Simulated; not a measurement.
**A low-energy model for MoBr3 (honeycomb trihalide sheet): bands, U and J**

Aim: U, U′ and J for the Mo t2g shell of MoBr3 (honeycomb trihalide sheet).

Method: non-magnetic PBE, then constrained RPA, plane waves, PAW.

### Step 1. The starting structure

The cell holds 8 atoms: 2 Mo and 6 Br. Cell: a = 6.008 Å, b = 6.008 Å, c = 29.859 Å, α = 90.0°, β = 90.0°, γ = 120.0°. Vacuum lies along c.

The structure was relaxed with PBE. The structure was generated from a model, not taken from a measurement. The runs that relaxed it are not among those shown. The program's search for lower electronic states was switched off, so nothing shows that the state found is the lowest. The default PAW set here is soft_2. Its files were made with PBE. The Coulomb interaction is cut off across the vacuum.

### Step 2. PBE bands and orbital weights

This step: DFT, PBE, plane waves, PAW.

input.yaml reads:

```yaml
crystal:
  lattice:
    - [-2.45280825, 4.9056165, -2.45280825]
    - [-2.45280825, -2.45280825, 4.9056165]
    - [17.23921716, 17.23921716, 17.23921716]
  atoms:
    - { symbol: Mo, position: [0.3333333333, 0.6666666667, 0.3186555567] }
    - { symbol: Mo, position: [0.6666666667, 0.3333333333, 0.3186555567] }
    - { symbol: Br, position: [0.3224419723, 0.0, 0.3716946409] }
    - { symbol: Br, position: [0.0, 0.3224419723, 0.3716946409] }
    - { symbol: Br, position: [0.6775580277, 0.6775580277, 0.3716946409] }
    - { symbol: Br, position: [0.6775580277, 0.0, 0.2656164726] }
    - { symbol: Br, position: [0.0, 0.6775580277, 0.2656164726] }
    - { symbol: Br, position: [0.3224419723, 0.3224419723, 0.2656164726] }
  periodic: [true, true, false]
kpoints:
  mp_grid: { grid: [6, 6, 1] }
  band_path:
    path:
      - [0.0, 0.0, 0.0]
      - [0.5, 0.0, 0.0]
      - [0.33333333, 0.33333333, 0.0]
      - [0.0, 0.0, 0.0]
    npoints: 10
hamiltonian:
  xc: pbe
scf:
  occupations: { method: gaussian, width: 0.08 }
  n_extra_bands: 24
  max_iter: 150
  lower_state_search: "off"
output:
  eigenvalues: true
  forces: true
  stress: true
  fatbands: true
  write_density: true
  write_potential: true
  elf: true
  volumetric_format: npy
```

Started as:

```bash
$ dft run input.yaml --threads 8 --pin off --max-ram 14745MiB --backend cpu --events-out ev --progress --plain --runs-dir out
```

Numbers of over 12 decimals in the logs are rounded to 6 here.

What it wrote:

```text
scf.n_extra_bands = 24 over 35 filled bands (N_el = 70.0): the run solves 59 bands
Engine: dft, aarch64-unknown-linux-gnu
Pseudopotentials: kind: paw
Pseudopotential: Mo, paw, valence charge 14, recommended cutoff 420 eV (normal), Mo.paw
Pseudopotential: Br, paw, valence charge 7, recommended cutoff 420 eV (normal), Br.paw
Functional definition: PBE
  parameter kappa = 0.804
  parameter beta = 0.066725
  exchange = pbe_x(kappa = kappa, mu = beta*pi^2/3)
  correlation = pbe_c(beta = beta)
Crystal: 8 atoms, lattice volume = 933.442 Å³
Basis set: ecut = 420 eV, 18129 PW (Γ), exchange–correlation on 90×90×400 points (8 copies of the dense FFT grid, shifted against one another)
Bands: 59, of which v1, the nominal top of the filled ones, is band 35 counted from 1 (34 counted from 0)
Symmetry: 12 space group operations
Space group: P-31m (ITA 162), of the structure as read, at distance tolerance 9.8e-5 Å
k-points: 7 of 36
Non-local potential: Mo, projectors of the file, l = 0: 3, l = 1: 2, l = 2: 2, l = 3: 1
Non-local potential: Br, projectors of the file, l = 0: 2, l = 1: 2, l = 2: 2
PAW form: soft (Blöchl's): semilocal exchange-correlation on the pseudo side does not see the compensation charge
PAW one-centre angular grid: Mo, 590 points (default); XC on 64 Gauss nodes
PAW one-centre angular grid: Br, 110 points (default); XC on 64 Gauss nodes
Initial density: superposition of atomic densities (neutral atoms: chi_scale 0, normalization atom), corrected by the library's trained network
Initial wavefunctions: pseudopotential atomic-orbital guess
Functional: x = pbe(κ = 0.804, μ = 0.219515), c = pbe(β = 0.066725)
SCF iter   1: F=—  HF=-26614.525901 eV  |F-HF|=—  |Δ(HF+E_count)|=         —  Δρ=2.80e-3  dr2=1.25e-1  ethr=1.77e-3  ⟨swp⟩=14.4  Hψ=3242  notcnv=0  defer=46
preconditioner: auto → Resta (q_TF=auto, 1.772 Å⁻¹)  ε∞=1.6  [insulator: Δε(μ)=0.455 eV  Ē_g=11.282 eV  σ=0.080 eV  W_gap=1.00  n_scr=94 (ndim 8)  ℏωp=8.9 eV  f_vac=0.758  D(μ)=0.00/eV (n_scr^D=0)  ε∞_Penn≈1.6  vacuum switching on, ρ_ref=9.2e-3 e/Å³]
SCF iter   2: F=—  HF=-26614.542425 eV  |F-HF|=—  |Δ(HF+E_count)|=   1.65e-2  Δρ=2.79e-3  dr2=2.02e-1  ethr=1.78e-4  ⟨swp⟩=3.6  Hψ=891  notcnv=0  defer=111
SCF iter   3: F=—  HF=-26614.512923 eV  |F-HF|=—  |Δ(HF+E_count)|=   2.95e-2  Δρ=9.69e-4  dr2=4.60e-3  ethr=1.78e-4  ⟨swp⟩=2.3  Hψ=489  notcnv=0  defer=111
SCF iter   4: F=—  HF=-26614.513770 eV  |F-HF|=—  |Δ(HF+E_count)|=   8.48e-4  Δρ=1.51e-4  dr2=1.24e-4  ethr=6.57e-6  ⟨swp⟩=3.1  Hψ=675  notcnv=0  defer=111
SCF iter   5: F=—  HF=-26614.513880 eV  |F-HF|=—  |Δ(HF+E_count)|=   1.10e-4  Δρ=4.34e-5  dr2=1.05e-5  ethr=1.77e-7  ⟨swp⟩=3.0  Hψ=743  notcnv=0  defer=111
SCF iter   6: F=—  HF=-26614.513815 eV  |F-HF|=—  |Δ(HF+E_count)|=   6.55e-5  Δρ=1.23e-5  dr2=1.08e-6  ethr=1.50e-8  ⟨swp⟩=2.7  Hψ=686  notcnv=0  defer=119
iter 7 met the thresholds in force, and the SCF goes on: an eigenvalue changes by 16.63 meV, over its tolerance of 10.00 meV (output.eigenvalues, Limitations)
SCF iter   7: F=-26614.513815 eV  HF=-26614.513815 eV  |F-HF|=8.83e-8  |Δ(HF+E_count)|=   4.99e-7  Δρ=1.65e-6  dr2=1.77e-8  ethr=1.43e-10  ⟨swp⟩=39.6  Hψ=5987  notcnv=0
iter 8 met the thresholds in force, and the SCF goes on: an eigenvalue changes by 10.80 meV, over its tolerance of 10.00 meV (output.eigenvalues, Limitations)
SCF iter   8: F=-26614.513815 eV  HF=-26614.513815 eV  |F-HF|=1.74e-8  |Δ(HF+E_count)|=   7.76e-8  Δρ=3.85e-7  dr2=9.65e-10  ethr=2.53e-11  ⟨swp⟩=18.3  Hψ=3313  notcnv=0
Mixer restart at iter 8: flushing history
SCF iter   9: F=-26614.513815 eV  HF=-26614.513815 eV  |F-HF|=3.67e-9  |Δ(HF+E_count)|=   1.84e-8  Δρ=3.35e-7  dr2=3.96e-9  ethr=1.38e-12  ⟨swp⟩=17.1  Hψ=3150  notcnv=0
SCF 1 converged in 9 iterations: F = -26614.513815 eV  dr2 = 3.96e-9
  greatest PAW one-centre occupation: 0.998 electrons in one spin orbital (limit 2), on the Mo atom at site 1 (counted from 0), in its partial waves of l = 0
NSCF: frozen V_eff on 31 k-points
SCF converged after 9 iterations
an eigenvalue changed by more than its tolerance at an iteration that met the thresholds in force, so the SCF went on 2 times, its first undamped step at iteration 8: the last check found none over its tolerance
Free energy (F): -26614.513815 eV
Harris-Foulkes:  -26614.513815 eV  (|F-HF|=3.67e-9)
Internal energy: -26614.513811 eV  (E = F + TS)
E sigma→0 (E₀):  -26614.513813 eV
Entropy (-TS):   -0.000004 eV (-0.001 meV/atom)
Fermi energy:    -4.859570 eV
--- Per-component energies (eV) ---
  E_band       = -1353.204735
  E_kinetic    = 1676.611751
  E_local      = -88062.936013  (includes V_loc(G=0)·N_el)
  E_nonlocal   = 709.791159
  E_hartree    = 42876.718409
  E_xc         = -1948.177086
  E_vxc        = -1072.152633  (∫ρ·V_xc dr)
  E_paw        = -19883.372427  (= ΣΔE_a)
  E_vpaw       = -357.946578  (= ΣTr[D̂ρ^β])
  E_aug_tail   = 0.000099  (compensation charges beyond the density's cutoff)
  E_ewald      = 38016.850297
  E_smearing   = -0.000004  (= −TS)
  E_closure    = 0.000000  (closes the sum)
  Σ components = -26614.513815   (vs F -26614.513815, Δ=0.00e0)
--- Forces (eV/Å), atoms counted from 1 ---
  atom   1  Mo     0.00000000     0.00000000    -0.00000000
  atom   2  Mo    -0.00000000    -0.00000000     0.00000000
  atom   3  Br    -0.00136074    -0.00404078    -0.00136074
  atom   4  Br    -0.00136074    -0.00136074    -0.00404078
  atom   5  Br    -0.00404078    -0.00136074    -0.00136074
  atom   6  Br     0.00136074     0.00404078     0.00136074
  atom   7  Br     0.00136074     0.00136074     0.00404078
  atom   8  Br     0.00404078     0.00136074     0.00136074
  max |Σ_I F_I| component: 4.21e-17 eV/Å
--- 2D stress c σ (N/m, compression-positive) ---
       -0.007553       0.003776       0.003776
        0.003776      -0.007553       0.003776
        0.003776       0.003776      -0.007553
  P = ½ c Tr σ = -0.0113 N/m
--- Band table (eV; the first three rows and the last of 7) ---
  k-point 0: bands = [... 31 lower, -6.4193, -5.2545, -5.2512, -5.2512, -4.6563, -4.5386, -4.5386, -2.8303, ... 20 higher]
  k-point 1: bands = [... 31 lower, -6.6395, -5.3592, -5.1932, -5.1379, -4.5567, -4.5314, -4.4982, -3.1415, ... 20 higher]
  k-point 2: bands = [... 31 lower, -6.9436, -5.6245, -5.4126, -5.0881, -4.5622, -4.5007, -4.2574, -3.2770, ... 20 higher]
  k-point 6: bands = [... 31 lower, -7.2629, -5.7160, -5.6752, -5.6752, -4.4646, -4.2464, -4.2464, -2.7375, ... 20 higher]
  ° read free of the cell's end (the report's vacuum.weakly_bound_levels)
```

It took 24 s on 8 threads of Arm Neoverse V2, shared host; peak memory 2.5 GiB.

Numbers from this step:

| Property | Result |
| --- | --- |
| filled bands | 35 |
| gap | 0.4283 eV |
| valence top at | k = (0.300, 0.000, 0.000) |
| conduction bottom at | Γ |
| least direct gap | 0.5095 eV |

The gap is indirect, with the least direct gap 0.08 eV higher.

Electronic bands along the path, in eV, zero at the Fermi level:

| point | band 32 | band 33 | band 34 | band 35 | band 36 | band 37 | band 38 | band 39 |
| --- | --- | --- | --- | --- | --- | --- | --- | --- |
| Γ | -1.56 | -0.40 | -0.39 | -0.39 | 0.20 | 0.32 | 0.32 | 2.03 |
| halfway | -1.95 | -0.61 | -0.42 | -0.23 | 0.32 | 0.33 | 0.49 | 1.64 |
| M | -2.21 | -1.02 | -0.69 | -0.25 | 0.26 | 0.39 | 0.70 | 1.50 |
| halfway | -2.28 | -0.96 | -0.76 | -0.50 | 0.32 | 0.51 | 0.67 | 1.70 |
| K | -2.40 | -0.86 | -0.82 | -0.82 | 0.40 | 0.61 | 0.61 | 2.12 |
| halfway | -2.08 | -0.53 | -0.52 | -0.40 | 0.34 | 0.43 | 0.50 | 1.52 |
| Γ | -1.56 | -0.40 | -0.39 | -0.39 | 0.20 | 0.32 | 0.32 | 2.03 |

Of the projections kept (Mo 4d, Br 4p), the largest for each band there; the rest of the weight can lie on other orbitals:

| point | band 32 | band 33 | band 34 | band 35 | band 36 | band 37 | band 38 | band 39 |
| --- | --- | --- | --- | --- | --- | --- | --- | --- |
| Γ | Br 4p 0.99 | Mo 4d 0.74 | Mo 4d 0.80 | Mo 4d 0.80 | Mo 4d 0.88 | Mo 4d 0.75 | Mo 4d 0.75 | Mo 4d 0.52 |
| M | Br 4p 0.99 | Mo 4d 0.74 | Mo 4d 0.85 | Mo 4d 0.60 | Mo 4d 0.85 | Mo 4d 0.81 | Mo 4d 0.79 | Mo 4d 0.60 |
| K | Br 4p 0.92 | Mo 4d 0.72 | Mo 4d 0.71 | Mo 4d 0.71 | Mo 4d 0.89 | Mo 4d 0.77 | Mo 4d 0.77 | Mo 4d 0.56 |
| Γ | Br 4p 0.99 | Mo 4d 0.74 | Mo 4d 0.80 | Mo 4d 0.80 | Mo 4d 0.88 | Mo 4d 0.75 | Mo 4d 0.75 | Mo 4d 0.52 |

ELF in the ca plane at fractional y = 0.322, with atoms of Mo and Br within 0.2 Å of it. It is the smooth field of the valence electrons, not physical close to the nuclei.

Ten even steps from '0' (0.00) to '9' (0.90), each cell a mean:
```
00000000000000000000000125861189863100000000
00000000000000000000011113798899752000000000
00000000000000000000112332378887420000000000
00000000000000000001123775334432100000000000
00000000000000000000126767621100000000000000
00000000000000000001126747731100000000000000
00000000000000000123323678521100000000000000
00000000000000013567763245211100000000000000
00000000000000136899897312111000000000000000
00000000000000258994268621100000000000000000
00000000000001258981038731000000000000000000
00000000000000258993159620011110000000000000
00000000000000136898898511356654200000000000
00000000000000013578875213799998531000000000
00000000000000000122321015884499852000000000
00000000000000000000000026840069863100000000
```
Columns run along c (16.0 Å, from fractional 0.02 to 0.56 of the cell), rows up along a (6.0 Å). Atoms in or near the plane, at fractional coordinates: Mo at (0.32, 0.67), Br at (0.37, 0.00), Br at (0.27, 0.32).

Valence density in the ca plane at fractional y = 0.322, with atoms of Mo and Br within 0.2 Å of it. It is the smooth field of the valence electrons, not physical close to the nuclei.

Ten steps, logarithmic in the rise over the least value, from '0' (0.0 e/Å³) to '9' (6.4 e/Å³), each cell a mean:
```
00000000000000000001111123565565210000000000
00000000000000000011122233456654200000000000
00000000000000000011223454445432100000000000
00000000000000000011235787543221000000000000
00000000000000000001247999742110000000000000
00000000000000000001247999842110000000000000
00000000000000000012236898642110000000000000
00000000000000000134444566432110000000000000
00000000000000001345654433222110000000000000
00000000000000002466565422111100000000000000
00000000000000012465355421111100000000000000
00000000000000002465565321111110000000000000
00000000000000001355654321233321000000000000
00000000000000000134443212355543100000000000
00000000000000000012221113566664210000000000
00000000000000000001111123564465310000000000
```
Columns run along c (16.0 Å, from fractional 0.02 to 0.56 of the cell), rows up along a (6.0 Å). Atoms in or near the plane, at fractional coordinates: Mo at (0.32, 0.67), Br at (0.37, 0.00), Br at (0.27, 0.32).

[end of part 1 of 2]

[Paths, hosts, dates, memory and timing lines, banners, echoed tables and standing remarks are left out of the program output.]

[Logs are printed without paths, hosts, clocks, repeated set-up lines and the standing remarks that a program may print on its own settings, such as how far it seeks lower states.]

[Runs of the session that timed out or met a known fault of the program may be left out.]

[Hosts, paths, dates, database ids (printed as entryN), source tags and the programs' standing remarks are cut or masked in the printed files.]
